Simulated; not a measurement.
## Screened interactions in PtCl2 (1T sheet)

Aim: U, U′ and J for the Pt eg shell of PtCl2 (1T sheet).

Main program and level: unnamed code; non-magnetic LDA, then constrained RPA, plane waves, PAW.

### 1. Set-up

The cell holds 3 atoms: 1 Pt and 2 Cl. Its edges and angles: a = 3.621 Å, b = 3.621 Å, c = 30.182 Å, α = 90.0°, β = 90.0°, γ = 120.0°. Vacuum lies along c.

The structure was relaxed with LDA. The structure was generated from a model, not taken from a measurement. The runs that relaxed it are not among those shown. The program's search for lower electronic states was switched off, so nothing shows that the state found is the lowest. Spin-orbit coupling is left out unless a step names it. The default PAW set here is soft_2. Its files were made with PBE. The Coulomb interaction is cut off across the vacuum.

### 2. LDA bands and orbital weights

This step: DFT, LDA, plane waves, PAW.

The input, input.yaml:

```yaml
crystal:
  lattice:
    - [2.56076915, 0.0, -2.56076915]
    - [-2.56076915, 2.56076915, 0.0]
    - [17.42582784, 17.42582784, 17.42582784]
  atoms:
    - { symbol: Pt, position: [0.0, 0.0, 0.3179203343] }
    - { symbol: Cl, position: [0.3333333333, 0.6666666667, 0.3608011477] }
    - { symbol: Cl, position: [0.6666666667, 0.3333333333, 0.2750395209] }
  periodic: [true, true, false]
kpoints:
  mp_grid: { grid: [6, 6, 1] }
  band_path:
    path:
      - [0.0, 0.0, 0.0]
      - [0.5, 0.0, 0.0]
      - [0.33333333, 0.33333333, 0.0]
      - [0.0, 0.0, 0.0]
    npoints: 10
hamiltonian:
  xc: lda
scf:
  occupations: { method: gaussian, width: 0.08 }
  n_extra_bands: 19
  max_iter: 150
  lower_state_search: "off"
output:
  eigenvalues: true
  forces: true
  stress: true
  fatbands: true
  write_density: true
  write_potential: true
  elf: true
  volumetric_format: npy
```

Command:

```sh
> dft run input.yaml --threads 8 --pin off --max-ram 14745MiB --backend cpu --events-out ev --progress --plain --runs-dir out
```

Numbers of over 12 decimals in the logs are rounded to 6 here.

The program printed:

```text
scf.n_extra_bands = 19 over 16 filled bands (N_el = 32.0): the run solves 35 bands
Engine: dft, x86_64-unknown-linux-gnu
Pseudopotentials: kind: paw
Pseudopotential: Pt, paw, valence charge 18, recommended cutoff 420 eV (normal), Pt.paw
Pseudopotential: Cl, paw, valence charge 7, recommended cutoff 420 eV (normal), Cl.paw
Functional definition: SPW92
  exchange = slater_x
  correlation = pw_c
Crystal: 3 atoms, lattice volume = 342.812 Å³
Basis set: ecut = 420 eV, 6617 PW (Γ)
Bands: 35, of which v1, the nominal top of the filled ones, is band 16 counted from 1 (15 counted from 0)
Symmetry: 12 space group operations
Space group: P-3m1 (ITA 164), of the structure as read, at distance tolerance 7.0e-5 Å
k-points: 7 of 36
Non-local potential: Pt, projectors of the file, l = 0: 3, l = 1: 2, l = 2: 2, l = 3: 1
Non-local potential: Cl, projectors of the file, l = 0: 2, l = 1: 2, l = 2: 2
PAW form: soft (Blöchl's): semilocal exchange-correlation on the pseudo side does not see the compensation charge
PAW frozen core: Pt, regenerated for the run's functional, and the local potential with it (the file was generated under x = pbe(κ = 0.804, μ = 0.219515), c = pbe(β = 0.066725))
PAW frozen core: Cl, regenerated for the run's functional, and the local potential with it (the file was generated under x = pbe(κ = 0.804, μ = 0.219515), c = pbe(β = 0.066725))
PAW one-centre angular grid: Pt, 590 points (default); XC on 64 Gauss nodes
PAW one-centre angular grid: Cl, 110 points (default); XC on 64 Gauss nodes
Initial density: superposition of atomic densities (neutral atoms: chi_scale 0, normalization atom), corrected by the library's trained network
Initial wavefunctions: pseudopotential atomic-orbital guess
Functional: x = slater, c = lda
SCF iter   1: F=—  HF=-14332.852644 eV  |F-HF|=—  |Δ(HF+E_count)|=         —  Δρ=4.13e-3  dr2=4.57e-2  ethr=1.77e-3  ⟨swp⟩=10.6  Hψ=1821  notcnv=0  defer=57
preconditioner: auto → LDOS  [insulator: Δε(μ)=0.229 eV  Ē_g=14.219 eV  σ=0.080 eV  W_gap=0.68  n_scr=16 (ndim 8)  ℏωp=9.8 eV  f_vac=0.798  D(μ)=5.44/eV (n_scr^D=16)  ε∞_Penn≈1.5  β→1.0]
SCF iter   2: F=—  HF=-14332.840818 eV  |F-HF|=—  |Δ(HF+E_count)|=   1.18e-2  Δρ=1.22e-3  dr2=1.07e-2  ethr=1.43e-4  ⟨swp⟩=3.9  Hψ=541  notcnv=0  defer=83
SCF iter   3: F=—  HF=-14332.840085 eV  |F-HF|=—  |Δ(HF+E_count)|=   7.32e-4  Δρ=1.10e-3  dr2=4.77e-3  ethr=3.34e-5  ⟨swp⟩=2.9  Hψ=328  notcnv=0  defer=83
SCF iter   4: F=—  HF=-14332.839126 eV  |F-HF|=—  |Δ(HF+E_count)|=   9.59e-4  Δρ=5.44e-4  dr2=1.95e-3  ethr=1.49e-5  ⟨swp⟩=3.3  Hψ=306  notcnv=0  defer=83
SCF iter   5: F=—  HF=-14332.839003 eV  |F-HF|=—  |Δ(HF+E_count)|=   1.23e-4  Δρ=3.71e-4  dr2=6.93e-4  ethr=6.10e-6  ⟨swp⟩=2.1  Hψ=271  notcnv=0  defer=83
SCF iter   6: F=—  HF=-14332.839023 eV  |F-HF|=—  |Δ(HF+E_count)|=   2.02e-5  Δρ=2.16e-4  dr2=2.63e-4  ethr=2.17e-6  ⟨swp⟩=2.0  Hψ=205  notcnv=0  defer=83
SCF iter   7: F=—  HF=-14332.839033 eV  |F-HF|=—  |Δ(HF+E_count)|=   1.00e-5  Δρ=3.48e-5  dr2=4.32e-6  ethr=8.22e-7  ⟨swp⟩=2.6  Hψ=295  notcnv=0  defer=83
SCF iter   8: F=—  HF=-14332.839153 eV  |F-HF|=—  |Δ(HF+E_count)|=   1.20e-4  Δρ=9.35e-6  dr2=1.76e-7  ethr=1.35e-8  ⟨swp⟩=3.1  Hψ=422  notcnv=0  defer=83
SCF iter   9: F=-14332.839153 eV  HF=-14332.839153 eV  |F-HF|=7.86e-9  |Δ(HF+E_count)|=   4.90e-8  Δρ=2.02e-6  dr2=9.84e-9  ethr=3.13e-10  ⟨swp⟩=29.7  Hψ=3094  notcnv=0
SCF 1 converged in 9 iterations: F = -14332.839153 eV  dr2 = 9.84e-9
  greatest PAW one-centre occupation: 1.000 electrons in one spin orbital (limit 2), on the Pt atom at site 0 (counted from 0), in its partial waves of l = 0
NSCF: frozen V_eff on 31 k-points
WARN: The output density's exchange-correlation potential varies sharply where the density is thin. Do not read a vacuum level from v_tot or v_xc, or from such a field of the output density. On a cell that repeats whose density bears no net charge and no dipole along the vacuum's axis use v_es (v_loc + v_h of the components); under efield.dipole_correction with no amplitude use v_es + v_field, which holds any externa [...]
SCF converged after 9 iterations
Free energy (F): -14332.839153 eV
Harris-Foulkes:  -14332.839153 eV  (|F-HF|=7.86e-9)
Internal energy: -14332.821458 eV  (E = F + TS)
E sigma→0 (E₀):  -14332.830306 eV
Entropy (-TS):   -0.017695 eV (-5.898 meV/atom)
Fermi energy:    -5.323760 eV
--- Per-component energies (eV) ---
  E_band       = -831.735130
  E_kinetic    = 960.422644
  E_local      = -54968.454668  (includes V_loc(G=0)·N_el)
  E_nonlocal   = 270.475122
  E_hartree    = 26869.896346
  E_xc         = -469.785579
  E_vxc        = -542.463698  (∫ρ·V_xc dr)
  E_paw        = -10428.531179  (= ΣΔE_a)
  E_vpaw       = -291.500035  (= ΣTr[D̂ρ^β])
  E_aug_tail   = 0.000392  (compensation charges beyond the density's cutoff)
  E_ewald      = 23432.310610
  E_core_change = 0.844853  (= ΣΔE_core)
  E_smearing   = -0.017695  (= −TS)
  E_closure    = 0.000000  (closes the sum)
  Σ components = -14332.839153   (vs F -14332.839153, Δ=0.00e0)
--- Forces (eV/Å), atoms counted from 1 ---
  atom   1  Pt    -0.00000000     0.00000000    -0.00000000
  atom   2  Cl    -0.00060833    -0.00060833    -0.00060833
  atom   3  Cl     0.00060833     0.00060833     0.00060833
  max |Σ_I F_I| component: 9.32e-18 eV/Å
--- 2D stress c σ (N/m, compression-positive) ---
        0.003541      -0.001770      -0.001770
       -0.001770       0.003541      -0.001770
       -0.001770      -0.001770       0.003541
  P = ½ c Tr σ = 0.0053 N/m
--- Band table (eV; the first three rows and the last of 7) ---
  k-point 0: bands = [... 12 lower, -8.3865, -8.3865, -7.4317, -4.9223, -4.9223, -2.7764, -1.1643 (-1.1643°), -0.4129 (-0.4154°), ... 15 higher]
  k-point 1: bands = [... 12 lower, -8.1621, -7.7470, -7.0950, -5.5066, -5.0915, -1.9588, -0.3736 (-0.3737°), 0.0808 (0.0773°), ... 15 higher]
  k-point 2: bands = [... 12 lower, -8.2140, -7.5451, -7.2033, -5.4279, -5.1044, -1.5211, -0.2346 (-0.2346°), 0.9937 (0.9933°), ... 15 higher]
  k-point 6: bands = [... 12 lower, -8.0074, -7.2835, -7.2835, -5.3546, -5.3546, -1.0071, 1.9199, 1.9199, ... 15 higher]
  ° read free of the cell's end (the report's vacuum.weakly_bound_levels)
  °? not known for the slab's own: over its row's bound_up_to_ev there, or no deeper under its free states than its continued_xc_part_ev in size
```

Wall time 2.2 s (8 threads of Intel Xeon Platinum 8559C (Emerald Rapids), shared host); peak memory 0.81 GiB; 15 s of CPU time.

Reading the cycles: dr2 is the Hartree energy of the density residual (eV), the measure of convergence; HF is the Harris–Foulkes estimate of the energy, which meets the free energy F at convergence.

The electronic bands at the labelled points (eV, zero at the Fermi level):

| point | band 13 | band 14 | band 15 | band 16 | band 17 | band 18 | band 19 | band 20 |
| --- | --- | --- | --- | --- | --- | --- | --- | --- |
| Γ | -3.06 | -3.06 | -2.11 | 0.40 | 0.40 | 2.55 | 4.16 | 4.91 |
| halfway | -2.85 | -2.22 | -1.73 | -0.31 | 0.17 | 3.90 | 4.94 | 5.76 |
| M | -2.95 | -2.37 | -2.23 | 0.32 | 0.35 | 3.49 | 5.01 | 7.17 |
| halfway | -2.65 | -2.22 | -2.09 | 0.04 | 0.21 | 3.92 | 5.91 | 7.53 |
| K | -2.68 | -1.96 | -1.96 | -0.03 | -0.03 | 4.32 | 7.24 | 7.24 |
| halfway | -2.65 | -2.09 | -1.86 | -0.14 | -0.12 | 4.14 | 5.60 | 5.66 |
| Γ | -3.06 | -3.06 | -2.11 | 0.40 | 0.40 | 2.55 | 4.16 | 4.91 |

Of the projections kept (Pt 5d, Cl 3p), the largest for each band there; the rest of the weight can lie on other orbitals:

| point | band 13 | band 14 | band 15 | band 16 | band 17 | band 18 | band 19 | band 20 |
| --- | --- | --- | --- | --- | --- | --- | --- | --- |
| Γ | Pt 5d 0.99 | Pt 5d 0.99 | Pt 5d 0.73 | Cl 3p 0.51 | Cl 3p 0.51 | Cl 3p 0.17 | - | - |
| M | Pt 5d 0.85 | Pt 5d 1.00 | Pt 5d 0.91 | Pt 5d 0.57 | Pt 5d 0.51 | Cl 3p 0.24 | Cl 3p 0.01 | - |
| K | Pt 5d 0.98 | Pt 5d 0.78 | Pt 5d 0.78 | Pt 5d 0.56 | Pt 5d 0.56 | Cl 3p 0.27 | Pt 5d 0.01 | Pt 5d 0.01 |
| Γ | Pt 5d 0.99 | Pt 5d 0.99 | Pt 5d 0.73 | Cl 3p 0.51 | Cl 3p 0.51 | Cl 3p 0.17 | - | - |

ELF in the ca plane at fractional y = 0.333, with atoms of Cl within 0.2 Å of it. It is the smooth field of the valence electrons, not physical close to the nuclei.

Values, 5 rows by 16 columns, each cell a mean:
```
0.00 0.00 0.00 0.00 0.00 0.10 0.63 0.80 0.44 0.13 0.17 0.06 0.00 0.00 0.00 0.00
0.00 0.00 0.00 0.00 0.00 0.19 0.80 0.62 0.64 0.05 0.02 0.01 0.00 0.00 0.00 0.00
0.00 0.00 0.00 0.00 0.00 0.11 0.65 0.80 0.47 0.12 0.16 0.06 0.00 0.00 0.00 0.00
0.00 0.00 0.00 0.00 0.00 0.01 0.14 0.28 0.26 0.30 0.55 0.25 0.02 0.00 0.00 0.00
0.00 0.00 0.00 0.00 0.00 0.01 0.11 0.23 0.26 0.30 0.58 0.26 0.02 0.00 0.00 0.00
```
Columns run along c (16.0 Å, from fractional 0.03 to 0.56 of the cell), rows up along a (3.6 Å). Atoms in or near the plane, at fractional coordinates: Cl at (0.28, 0.67).

Electrostatic potential energy in the ca plane at fractional y = 0.333, with atoms of Cl within 0.2 Å of it. With pseudopotentials it is smooth inside the atoms' cores, unlike the true potential.

Ten even steps from '0' (-30 eV) to '9' (0 eV), each cell a mean:
```
99999999999999999987557888899999999999999999
99999999999999999961002789999999999999999999
99999999999999999940000589999999999999999999
99999999999999999950000689999999999999999999
99999999999999999984114788999999999999999999
99999999999999999998777778888999999999999999
99999999999999999999988666777899999999999999
99999999999999999999987656777899999999999999
99999999999999999999888767788999999999999999
```
Columns run along c (16.0 Å, from fractional 0.03 to 0.56 of the cell; values clipped at the 3rd and 97th percentile), rows up along a (3.6 Å). Atoms in or near the plane, at fractional coordinates: Cl at (0.28, 0.67).

### 3. Constrained RPA: Pt eg, bands v1 to c1, 6×6×1 mesh, medium accuracy

Constrained RPA screens the interaction with every transition except those inside the target bands, which a later many-body model would treat itself.

This step: constrained RPA on LDA, plane waves, PAW.

input.yaml, the sections that differ from step 2:

```yaml
kpoints:
  mp_grid: { grid: [6, 6, 1] }
output:
  crpa:
    kmesh: [6, 6, 1]
    target_bands: [v1, c1]
    projections: [{ species: Pt, l: d, shell: 5, orbitals: [dz2, dx2-y2] }]
  local_orbitals:
    kmesh: [12, 12, 1]
    orbitals: [{ species: Pt, l: d, shell: 5, orbitals: [dz2, dx2-y2] }]
    window: { bands: [v1, c1] }
    seedname: lo
# crystal, hamiltonian, scf: as in step 2
```

The program printed:

```text
[...]
Crystal: 3 atoms, lattice volume = 342.812 Å³
Basis set: ecut = 420 eV, 6617 PW (Γ)
Bands: 35, of which v1, the nominal top of the filled ones, is band 16 counted from 1 (15 counted from 0)
Symmetry: 12 space group operations
[...]
k-points: 7 of 36
[...]
SCF iter   1: F=—  HF=-14332.852769 eV  |F-HF|=—  |Δ(HF+E_count)|=         —  Δρ=4.13e-3  dr2=4.57e-2  ethr=1.77e-3  ⟨swp⟩=10.6  Hψ=1821  notcnv=0  defer=57
[...]
SCF iter   9: F=-14332.839153 eV  HF=-14332.839153 eV  |F-HF|=7.26e-9  |Δ(HF+E_count)|=   4.83e-8  Δρ=2.02e-6  dr2=9.70e-9  ethr=3.13e-10  ⟨swp⟩=19.4  Hψ=2125  notcnv=0
SCF 1 converged in 9 iterations: F = -14332.839153 eV  dr2 = 9.70e-9
[...]
NSCF: frozen V_eff on 22 k-points
[...]
cRPA screening: q 1/36
cRPA screening: q 2/36
cRPA screening: q 8/36 (q-point 3)
cRPA screening: q 14/36 (q-point 4)
cRPA screening: q 17/36 (q-point 8)
cRPA screening: q 23/36 (q-point 9)
cRPA screening: q 35/36 (q-point 15)
SCF converged after 9 iterations
Free energy (F): -14332.839153 eV
[...]
Internal energy: -14332.821458 eV  (E = F + TS)
E sigma→0 (E₀):  -14332.830306 eV
Entropy (-TS):   -0.017695 eV (-5.898 meV/atom)
Fermi energy:    -5.323759 eV
[...]
--- Band table (eV; the first three rows and the last of 7) ---
  k-point 0: bands = [... 12 lower, -8.3865, -8.3865, -7.4317, -4.9223, -4.9223, -2.7764, -1.1643, -0.4129, ... 15 higher]
  k-point 1: bands = [... 12 lower, -8.1621, -7.7470, -7.0950, -5.5066, -5.0915, -1.9588, -0.3736, 0.0808, ... 15 higher]
  k-point 2: bands = [... 12 lower, -8.2140, -7.5451, -7.2033, -5.4279, -5.1044, -1.5211, -0.2346, 0.9938, ... 15 higher]
  k-point 6: bands = [... 12 lower, -8.0074, -7.2835, -7.2835, -5.3546, -5.3546, -1.0071, 1.9199, 1.9199, ... 15 higher]
  the weakly bound empty levels are not read free of the cell's end (no_gap_told)
--- cRPA (band scheme, projected local orbitals): target bands 16..17 (1-based), 2 Wannier function(s), 6×6×1 mesh, 34 bands' worth read of 39 solved, ecut_chi 136.0 eV, v(q+G=0) probe_charge, pair densities all_electron ---
  bands read: the sum over 34 bands ends inside a degenerate multiplet in 2 slots, whose members it reads at an even weight; the widest, k=14: bands 34 to 35 (counted from 1) at 1/2 each
  χ-basis size per q: N_G = 1212..1262
  window electrons = 2.0000, filled by tetrahedron_uncorrected; constrained ε̄⁻¹(q = 0, 0) head = 0.664147; min gauge Gram eig = 0.4277
  Kanamori averages over each shell's own Wannier functions (sites counted from 0, functions from 1):
    Site 0, 5D, 2 of 5 d orbitals (Wannier functions 1, 2; wannier90's mr 1, 4):
      screened: U = 2.9143 eV, U' = 2.4164 eV, J = 0.2490 eV
      screened, to within: U = 8.6e-3 eV, U' = 8.6e-3 eV, J = 3.5e-4 eV
      bare: V = 9.2199 eV, V' = 8.3083 eV, J = 0.4558 eV
  Hermiticity witness max|P − P†| over intra, direct and exchange elements: 4.44e-15 eV (screened), 3.15e-17 eV (bare)
  Reality witness max|Im| over intra, direct and exchange elements: 1.88e-16 eV (screened), 5.51e-17 eV (bare)
```

Elapsed: 35 s, on 8 threads; peak memory 2.7 GiB; 4.1 min of CPU time.

Numbers from this step:

| Property | Result |
| --- | --- |
| U | 2.914 eV |
| U prime (inter-orbital) | 2.416 eV |
| J | 0.2490 eV |
| bare V | 9.220 eV |
| bare J | 0.4558 eV |
| stated bound on U | 0.008548 eV |
| U over bare V | 0.3161 |
| electrons in the window | 2.000 |
| head of the constrained inverse dielectric matrix | 0.6641 |
| least eigenvalue of the projection's overlap | 0.4277 |
| target functions | 2 |
| bands in the sums | 34 |
| r.m.s. miss of the model bands | 1.08e-4 eV |
| width of the target bands | 0.7115 eV |
| weight of the projected orbitals in the window | 0.5297 |

On the Pt eg shell, screening brings the on-site interaction from 9.2 eV down to U = 2.91 eV.

Kanamori averages over each shell's functions. Crpa shells, by row:

| site | element | shell | orbitals | U (eV) | U' (eV) | J (eV) | bare V (eV) | bare V' (eV) | bare J (eV) | bound on U (eV) |
| --- | --- | --- | --- | --- | --- | --- | --- | --- | --- | --- |
| 1 | Pt | 5D | 2 | 2.914 | 2.416 | 0.249 | 9.22 | 8.308 | 0.4558 | 0.008548 |

Density-density elements U_iijj, eV. U matrix, by row:

| orbital | Pt1 dz2 | Pt1 dx2-y2 |
| --- | --- | --- |
| Pt1 dz2 | 2.914 | 2.416 |
| Pt1 dx2-y2 | 2.416 | 2.914 |

Exchange elements U_ijji, eV. J matrix, by row:

| orbital | Pt1 dz2 | Pt1 dx2-y2 |
| --- | --- | --- |
| Pt1 dz2 | - | 0.249 |
| Pt1 dx2-y2 | 0.249 | - |

Projected local orbitals of the target window. Electronic bands along the path, in eV, zero at the Fermi level; # counts the bands kept:

| point | #1 | #2 |
| --- | --- | --- |
| Γ | 0.40 | 0.40 |
| halfway | -0.31 | 0.17 |
| M | 0.32 | 0.35 |
| halfway | 0.04 | 0.21 |
| K | -0.03 | -0.03 |
| halfway | -0.14 | -0.12 |
| Γ | 0.40 | 0.40 |

The same for Kohn-Sham, solved directly:

| point | #1 | #2 |
| --- | --- | --- |
| Γ | 0.40 | 0.40 |
| M | 0.32 | 0.35 |
| K | -0.03 | -0.03 |
| Γ | 0.40 | 0.40 |

The first set of electronic bands as a text plot (rows in eV):

```
    0.4 |***                                                 ****
    0.4 |                   **
    0.3 | ****            *****
    0.3 |               **     *                           *****
    0.3 |     **          **   ***
    0.2 |             **          *
    0.2 |       **              ** *
    0.2 |         ****              *
    0.1 |               **                   **          **
    0.1 |   **                    *  *         ***
    0.1 |
    0.1 |                             **   **              **
    0.0 |                          *
    0.0 |                               *         **  ***
    0.0 |             **            *    **
   -0.1 |                            *  *
   -0.1 |                             **
   -0.1 |     **                           **       **
   -0.1 |                                    **     **   **
   -0.2 |                                      *****
   -0.2 |           **
   -0.2 |                                             ***
   -0.3 |       **
   -0.3 |         **
         Γ                   M           K                      Γ
```

Onsite levels, by row:

| orbital | level less Fermi level (eV) |
| --- | --- |
| Pt1 dz2 | 0.0535 |
| Pt1 dx2-y2 | 0.0535 |

Largest distinct elements between sites. Hoppings, by row:

| from | to | cell | distance (Å) | t (eV) |
| --- | --- | --- | --- | --- |
| Pt1 dx2-y2 | Pt1 dx2-y2 | 0 -2 0 | 7.243 | 0.1003 |
| Pt1 dz2 | Pt1 dz2 | -2 0 0 | 7.243 | 0.0752 |
| Pt1 dx2-y2 | Pt1 dz2 | -2 -2 0 | 7.243 | 0.0435 |
| Pt1 dx2-y2 | Pt1 dx2-y2 | -2 -2 0 | 7.243 | 0.025 |
| Pt1 dz2 | Pt1 dz2 | -2 -1 0 | 6.273 | 0.0134 |
| Pt1 dz2 | Pt1 dz2 | 0 -1 0 | 3.621 | -0.0129 |
| Pt1 dx2-y2 | Pt1 dx2-y2 | 1 -1 0 | 6.273 | 0.0104 |
| Pt1 dx2-y2 | Pt1 dx2-y2 | 1 1 0 | 3.621 | -0.0097 |
| Pt1 dx2-y2 | Pt1 dx2-y2 | 0 3 0 | 10.86 | 0.0093 |
| Pt1 dz2 | Pt1 dz2 | -3 -3 0 | 10.86 | 0.0065 |
| Pt1 dz2 | Pt1 dx2-y2 | 1 0 0 | 3.621 | -0.0056 |
| Pt1 dx2-y2 | Pt1 dz2 | 1 -1 0 | 6.273 | -0.0052 |

(Part 1 of 2 ends here.)

[Paths, hosts, dates, memory and timing lines, banners, echoed tables and standing remarks are left out of the program output.]

[Logs are printed without paths, hosts, clocks, repeated set-up lines and the standing remarks that a program may print on its own settings, such as how far it seeks lower states.]

[Runs of the session that timed out or met a known fault of the program may be left out.]

[Hosts, paths, dates, database ids (printed as entryN), source tags and the programs' standing remarks are cut or masked in the printed files.]
